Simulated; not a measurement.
# V_Y in YF3 (Pnma): charge-transition levels and formation energies

Aim: at which Fermi levels does V_Y in YF3 (Pnma) change its charge? The model is a cell of 64 host atoms with 1 Y taken out.

Main program and level: unnamed code; place-levels on PBEsol runs: charge-transition levels and formation energies with image-charge correction and potential alignment at the atomic sites.

## 1. The structure

The cell holds 63 atoms: 15 Y and 48 F. Cell: a = 9.320 Å, b = 9.320 Å, c = 8.738 Å, α = 90.0°, β = 90.0°, γ = 85.6°. It derives from YF3 (space group Pnma). Nearest the centre at fractional (0.560, 0.690, 0.719): F53 at 2.28 Å, F41 at 2.28 Å, F57 at 2.28 Å, F44 at 2.28 Å, F61 at 2.28 Å, F48 at 2.29 Å, F46 at 2.30 Å, F63 at 2.30 Å.

Coordinates:

```xyz
63
Lattice="6.3310 6.8394 0.0000 -6.3310 6.8394 0.0000 0.0000 0.0000 8.7381" Properties=species:S:1:pos:R:3 pbc="T T T"
Y    -2.3368    5.1295    4.1010
Y     3.9943    5.1295    4.1010
Y    -0.8287    1.7098    1.9165
Y    -0.8287    8.5492    1.9165
Y     0.8287    5.1295    2.4525
Y     0.8287   11.9689    2.4525
Y    -3.9943    8.5492    0.2680
Y     2.3368    8.5492    0.2680
F     1.0450    2.9878    1.6515
F     1.0450    9.8272    1.6515
F     2.1205    3.8515    3.8360
F     2.1205   10.6909    3.8360
F    -2.1205    7.2712    0.5330
F     4.2105    7.2712    0.5330
F    -1.0450    6.4075    2.7175
F     5.2860    6.4075    2.7175
F    -3.0192    8.5492    2.5753
F     3.3118    8.5492    2.5753
F    -0.1463    5.1295    0.3908
F    -0.1463   11.9689    0.3908
F     0.1463    1.7098    3.9782
F     0.1463    8.5492    3.9782
F    -3.3118    5.1295    1.7937
F     3.0192    5.1295    1.7937
F    -5.2860    7.2712    1.6515
F     1.0450    7.2712    1.6515
F    -4.2105    6.4075    3.8360
F     2.1205    6.4075    3.8360
F    -2.1205    2.9878    0.5330
F    -2.1205    9.8272    0.5330
F    -1.0450    3.8515    2.7175
F    -1.0450   10.6909    2.7175
Y    -2.3368    5.1295    8.4700
Y     3.9943    5.1295    8.4700
Y    -0.8287    1.7098    6.2855
Y     0.8287    5.1295    6.8216
Y     0.8287   11.9689    6.8216
Y    -3.9943    8.5492    4.6370
Y     2.3368    8.5492    4.6370
F     1.0450    2.9878    6.0206
F     1.0450    9.8272    6.0206
F     2.1205    3.8515    8.2051
F     2.1205   10.6909    8.2051
F    -2.1205    7.2712    4.9020
F     4.2105    7.2712    4.9020
F    -1.0450    6.4075    7.0865
F     5.2860    6.4075    7.0865
F    -3.0192    8.5492    6.9444
F     3.3118    8.5492    6.9444
F    -0.1463    5.1295    4.7598
F    -0.1463   11.9689    4.7598
F     0.1463    1.7098    8.3472
F     0.1463    8.5492    8.3472
F    -3.3118    5.1295    6.1627
F     3.0192    5.1295    6.1627
F    -5.2860    7.2712    6.0206
F     1.0450    7.2712    6.0206
F    -4.2105    6.4075    8.2051
F     2.1205    6.4075    8.2051
F    -2.1205    2.9878    4.9020
F    -2.1205    9.8272    4.9020
F    -1.0450    3.8515    7.0865
F    -1.0450   10.6909    7.0865
```

The host's dielectric constants go in as inputs: (2.82, 2.74, 2.68) for the electrons alone, (10.04, 9.91, 15.72) with the ions, from a response run on this crystal (DFPT, PBEsol) at that run's own cell.

The cell's shortest repeat is 8.7 Å.

## 2. Charge states

Levels follow from differences of total energies between charge states, each relaxed by itself.

Each atom starts 0.05 Å or so off its site in a random direction: a symmetric start keeps its symmetry, and would miss off-centre moves and Jahn–Teller distortions. Forces are taken at one point at (¼, ¼, ¼). The cell holds 3 electrons more than the neutral one, with a uniform background that keeps it neutral on the whole.

The sampling was tested on the host first: at the k-points planned (1x1x1 shifted 0.25 0.25 0.25) its energy lies 0.000 eV an atom from the dense-mesh value, under the bound of 0.02 eV set for this test; that bounds the host's error, not the defect's.

One state's input; the others differ in charge, spin, start and seed, and in occupations where the table says so.

File qm3.relax/input.yaml:

```yaml
crystal:
  lattice:
    - [6.33103595, 6.83936158, 0.0]
    - [-6.33103595, 6.83936158, 0.0]
    - [0.0, 0.0, 4.36903083]
  atoms:
    - { symbol: "Y", position: [0.19045052, 0.55954948, 0.93865484] }
    - { symbol: "Y", position: [0.69045052, 0.05954948, 0.93865484] }
    - { symbol: "Y", position: [0.05954948, 0.19045052, 0.43865484] }
    - { symbol: "Y", position: [0.55954948, 0.69045052, 0.43865484] }
    - { symbol: "Y", position: [0.44045052, 0.30954948, 0.56134516] }
    - { symbol: "Y", position: [0.94045052, 0.80954948, 0.56134516] }
    - { symbol: "Y", position: [0.30954948, 0.94045052, 0.06134516] }
    - { symbol: "Y", position: [0.80954948, 0.44045052, 0.06134516] }
    - { symbol: F, position: [0.30095837, 0.13589913, 0.3780092] }
    - { symbol: F, position: [0.80095837, 0.63589913, 0.3780092] }
    - { symbol: F, position: [0.44904163, 0.11410087, 0.8780092] }
    - { symbol: F, position: [0.94904163, 0.61410087, 0.8780092] }
    - { symbol: F, position: [0.36410087, 0.69904163, 0.1219908] }
    - { symbol: F, position: [0.86410087, 0.19904163, 0.1219908] }
    - { symbol: F, position: [0.38589913, 0.55095837, 0.6219908] }
    - { symbol: F, position: [0.88589913, 0.05095837, 0.6219908] }
    - { symbol: F, position: [0.38655222, 0.86344778, 0.58945129] }
    - { symbol: F, position: [0.88655222, 0.36344778, 0.58945129] }
    - { symbol: F, position: [0.36344778, 0.38655222, 0.08945129] }
    - { symbol: F, position: [0.86344778, 0.88655222, 0.08945129] }
    - { symbol: F, position: [0.13655222, 0.11344778, 0.91054871] }
    - { symbol: F, position: [0.63655222, 0.61344778, 0.91054871] }
    - { symbol: F, position: [0.11344778, 0.63655222, 0.41054871] }
    - { symbol: F, position: [0.61344778, 0.13655222, 0.41054871] }
    - { symbol: F, position: [0.11410087, 0.94904163, 0.3780092] }
    - { symbol: F, position: [0.61410087, 0.44904163, 0.3780092] }
    - { symbol: F, position: [0.13589913, 0.80095837, 0.8780092] }
    - { symbol: F, position: [0.63589913, 0.30095837, 0.8780092] }
    - { symbol: F, position: [0.05095837, 0.38589913, 0.1219908] }
    - { symbol: F, position: [0.55095837, 0.88589913, 0.1219908] }
    - { symbol: F, position: [0.19904163, 0.36410087, 0.6219908] }
    - { symbol: F, position: [0.69904163, 0.86410087, 0.6219908] }
  supercell: [1, 1, 2]
  defects: [{ vacancy: 35 }]
total_charge: -3
basis:
  ecutwfc: 420
  xc_grid: 2
hamiltonian:
  xc: pbesol
kpoints:
  mp_grid: { grid: [1, 1, 1], shift: [0.25, 0.25, 0.25] }
scf:
  occupations: { method: fixed }
  max_iter: 100
output:
  forces: true
  charged_corrections: { epsilon: [2.82, 2.74, 2.68], static_epsilon: [10.04, 9.91, 15.72] }
relax:
  f_tol: 0.02
  max_steps: 80
  random_displacement: { amplitude: 0.05, seed: 768 }
checkpoint:
  write: "../qm3.relax.run"
  compress: false
  write_wavefunctions: true
  write_every: 100000
```

Command:

```sh
dft run input.yaml --threads 8 --pin off --max-ram 14131MiB --backend cpu --events-out ev --progress --plain --runs-dir out
```

The relaxed structure is kept and the sampling changed to a 2×2×2 shifted mesh.

The run of this state that the levels use, under PBEsol:

File qm3.point/input.yaml:

```yaml
crystal:
  checkpoint: "../qm3.relax.run"
  host: checkpoint
total_charge: -3
basis:
  ecutwfc: 420
  xc_grid: 2
hamiltonian:
  xc: pbesol
kpoints:
  mp_grid: { grid: [2, 2, 2], shift: [0.5, 0.5, 0.5] }
scf:
  occupations: { method: fermi_dirac, width: 0.01 }
  max_iter: 100
output:
  forces: true
  eigenvalues: true
  charged_corrections:
    epsilon: [2.82, 2.74, 2.68]
    static_epsilon: [10.04, 9.91, 15.72]
    defect_position: [0.559549, 0.690451, 0.719327]
  eigenstates: { localisation: true }
  populations: true
checkpoint:
  read: "../qm3.relax.run"
  write: "../qm3.point.run"
  compress: false
  write_wavefunctions: false
  write_every: 100000
```

Relaxations under PBEsol at one point at (¼, ¼, ¼); times on 8 threads of Arm Neoverse V1, shared host:

```tsv
charge	moment (μB)	occupations	outcome	steps	largest displacement against the far atoms (Å)	time
−3	0	fixed	converged	4	0.31	29 s
−2	1	fixed	converged	7	0.30	2.9 min
−1	0	fixed	not converged	-	-	35 s
−1	0	fermi-dirac	converged	6	0.30	81 s
−1	2	fixed	converged	8	0.29	4.3 min
0	1	fixed	converged	14	0.53	5.6 min
0	3	fixed	not converged	-	-	82 s
0	3	fermi-dirac	converged	12	0.53	5 min
+1	0	fixed	not converged	-	-	36 s
+1	0	fermi-dirac	converged	6	0.30	93 s
+1	2	fixed	converged	11	0.49	5.4 min
```

Single points under PBEsol at a 2×2×2 shifted mesh; times on 8 threads of Arm Neoverse V1, shared host:

```tsv
charge	moment (μB)	occupations	outcome	time
−3	0	fermi-dirac	converged	34 s
−2	1	fermi-dirac	converged	2.1 min
−1	0	fermi-dirac	converged	70 s
−1	2	fermi-dirac	converged	3.2 min
0	1	fermi-dirac	converged	2.1 min
0	3	fermi-dirac	converged	2.1 min
+1	0	fermi-dirac	converged	72 s
+1	2	fermi-dirac	converged	1.9 min
```

Distances (Å) from the ideal centre to the nearest atoms after relaxation with PBEsol:

```tsv
charge	moment (μB)	1.	2.	3.	4.	5.	6.
−3	0	F 2.38	F 2.39	F 2.43	F 2.44	F 2.47	F 2.47
−2	1	F 2.34	F 2.35	F 2.39	F 2.39	F 2.48	F 2.48
−1	0	F 2.33	F 2.34	F 2.38	F 2.38	F 2.48	F 2.48
−1	2	F 2.30	F 2.32	F 2.35	F 2.36	F 2.47	F 2.47
0	1	F 2.15	F 2.15	F 2.21	F 2.21	F 2.41	F 2.46
0	3	F 2.15	F 2.15	F 2.20	F 2.21	F 2.42	F 2.44
+1	0	F 2.30	F 2.31	F 2.33	F 2.36	F 2.45	F 2.49
+1	2	F 2.14	F 2.15	F 2.21	F 2.21	F 2.42	F 2.42
```

(Part 1 of 2 ends here.)

[Logs are printed without paths, hosts, clocks, repeated set-up lines and the standing remarks that a program may print on its own settings, such as how far it seeks lower states.]

[Hosts, paths, dates, database ids (printed as entryN), source tags and the programs' standing remarks are cut or masked in the printed files.]

[Where a table of states has a column of steps, it counts the stored structures, which are thinned; the runs took as many ionic steps or more.]

[A defect's name tells the site on which it was built; relaxed atoms can leave that site.]

[For some hosts the program warned that the k-mesh of the response run may be too coarse for force constants and the static dielectric constant; such warnings are not shown here.]
